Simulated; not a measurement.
The system is (AlAs)3(GaAs)1 [001] superlattice, started as zinc blende, space group P-4m2.

```xyz
8
Lattice="2.8365 2.8365 0.0000 -2.8365 2.8365 0.0000 0.0000 0.0000 11.3351" Properties=species:S:1:pos:R:3 pbc="T T T"
Al    0.0000    0.0000   -0.0040
Al    0.0000    2.8365    2.8338
Al    0.0000    0.0000    5.6716
As   -1.4183    4.2548    1.4145
As   -1.4183    1.4183    4.2530
As   -1.4183    4.2548    7.0858
As   -1.4183    1.4183    9.9168
Ga    0.0000    2.8365    8.5013
```

Level of theory: DFT PBEsol, scalar-relativistic, plane waves, PAW. Run with cutoff 420 eV, 8×8×2 k-mesh, fixed occupations. With the field response the log warns that the k mesh is coarse for the force constants too, so the frequencies may not be converged. The starting cell was built on a prototype and not taken from a measurement, so the phase need not exist.

**Question.** Predict the static dielectric tensor (ions relaxed, fixed cell).

Polar modes add to the electronic screening, so the static value lies above ε∞ (10.42 on average), here by 2.02. The principal values of the static dielectric tensor (ions relaxed, fixed cell) are 12.41, 12.46 and 12.46.

Static dielectric tensor (ions relaxed, fixed cell):

```
12.46  0.00  0.00
 0.00 12.46  0.00
 0.00  0.00 12.41
```

Cost of the run (DFPT phonons and Raman tensors, PBEsol, Al3GaAs4, 8 atoms, k-mesh 8×8×2, cutoff 420 eV): 45 min of wall time on 4 threads of Arm Neoverse N1, shared host.

[Logs are printed without paths, hosts, clocks, repeated set-up lines and the standing remarks that a program may print on its own settings, such as how far it seeks lower states.]

[Hosts, paths, dates, database ids (printed as entryN), source tags and the programs' standing remarks are cut or masked in the printed files.]
